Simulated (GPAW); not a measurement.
Entries from a set of simulations; values are calculated unless marked as measured.

## Ballistic transport through a Au chain with a Li atom on top of one atom, from relaxation to T(E)

The cell holds 14 atoms: 13 Au and 1 Li. Its edges and angles: a = 9.000 Å, b = 9.000 Å, c = 33.800 Å, α = 90.0°, β = 90.0°, γ = 90.0°. Regions: left lead, 6 atoms (6 Au); channel, 2 atoms (1 Au and 1 Li); right lead, 6 atoms (6 Au). Vacuum lies along a and b. The structure is stacked along c, and the current runs across the ab planes.

- method: GPAW LCAO, PAW setups; Landauer transmission from Green's functions with principal layers (ASE), zero bias (and 2 further levels or steps)
- program: GPAW 26.7.0
- settings of one run: DZP basis, PBE, grid spacing 0.2 Å, smearing width 0.1 eV, energies (-2, 2, 0.025) eV, broadening 0.0001 eV, 1×1×3 SCF mesh, 15 k-points along the leads, period 7.8 Å, temperature 300 K, bias (0.1, 0.2, 0.5, 1, 1.5, 2) V
- cost: 7 runs, 11 min in all on 1 thread of Intel Xeon Platinum 8375C at 2.90GHz (Ice Lake), shared host (the runs of this entry)
- notes: The leads kept an estimated spacing and the cell its length, so the junction may be under some tension or compression. The geometry comes from the orbital basis, which tends to overbind, and kept the symmetry of the start, so a structure of lower symmetry may lie lower. Spin-orbit coupling is left out, which matters for the heavy atoms here. The currents use the zero-bias T(E) throughout, which holds only while the bias is small against the distance to the nearest feature.
- conductance: 0.951 G₀
- transmission at the Fermi level, mean of the spins: 0.951

In the dzp basis the junction conducts 0.951 G₀ at 300 K, with T = 0.951 a spin at the Fermi level; the sz basis reaches that conductance within 10 %. Relaxation moved atoms by up to 0.51 Å and took the conductance from 1.00 to 0.951 G₀, as a ratio a larger change than the step from dzp to the minimal basis.

[Hosts, paths, dates, database ids (printed as entryN), source tags and the programs' standing remarks are cut or masked in the printed files.]
